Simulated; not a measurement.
## TePtS monolayer, Janus: energy less the reference against strain, fitted and tested on a withheld row

System: TePtS monolayer, Janus, 1 Pt, 1 S and 1 Te in the cell.

Method: DFT PBE, scalar-relativistic, plane waves, PAW; PAW set soft_1. Settings shared by all rows: cutoff 420 eV. The width is clamped, so the contraction across the strain that a free sheet shows is left out. Spin-orbit coupling is left out, which can matter for the heavy elements here. The starting cell was built on a prototype and not taken from a measurement. Only the zone centre was solved, so an instability at another wavevector cannot show here.

Energies are extrapolated to zero smearing, and E0 is that at rest; the cell is clamped and the atoms are relaxed.

Results; the value marked ? is withheld:

```
strain (%)  energy less the reference (meV/atom)
        -3                                  7.74
        -2                                  3.42
        -1                                  0.85
         0                                  0.00
         1                                     ?
         2                                  3.33
         3                                  7.43
         4                                 13.07
         5                                 20.20
```

What energy less the reference should the row at strain = 1 % hold? Fit a suitable law to the other rows.

**Law.** Counted from rest, the energy starts with the square of the strain, and a cubic term holds the first anharmonic part. In symbols, E = c2 x² + c3 x³, x in %, with energy less the reference in meV/atom.

**Fit.** Least squares on 7 rows gives c2 = 0.84189 and c3 = -0.0065998.

```
strain (%)  computed     fit  computed − fit
        -3      7.74   7.755          -0.015
        -2      3.42   3.420           0.000
        -1      0.85   0.848           0.002
         2      3.33   3.315           0.015
         3      7.43   7.399           0.031
         4     13.07  13.048           0.022
         5     20.20  20.222          -0.022
```

The cubic term is negative, so stretching costs less than compression of the same size.

**Prediction.** At strain = 1 % the law predicts 0.835 meV/atom. The computed value is 0.84 meV/atom, within one unit of its last digit of the prediction. The row lies between fitted rows, so this is an interpolation. The miss is of the size of the rounding of the printed values.

Measured cost of this study's runs, whether or not they are used above (PBE, TePtS, 3 atoms, cutoff 420 eV), all on 4 threads of Arm Neoverse V1, shared host:

| run | k-mesh | runs | wall time |
| --- | --- | --- | --- |
| cell relaxation | 6×6×1 | 1 | 14 s |
| cell relaxation | 9×9×1 | 2 | 14 to 20 s each |
| DFPT phonons | 9×9×1 | 9 | 58 to 85 s each |
| relaxation of atoms | 9×9×1 | 8 | 31 to 37 s each |

[Logs are printed without paths, hosts, clocks, repeated set-up lines and the standing remarks that a program may print on its own settings, such as how far it seeks lower states.]

[Hosts, paths, dates, database ids (printed as entryN), source tags and the programs' standing remarks are cut or masked in the printed files.]
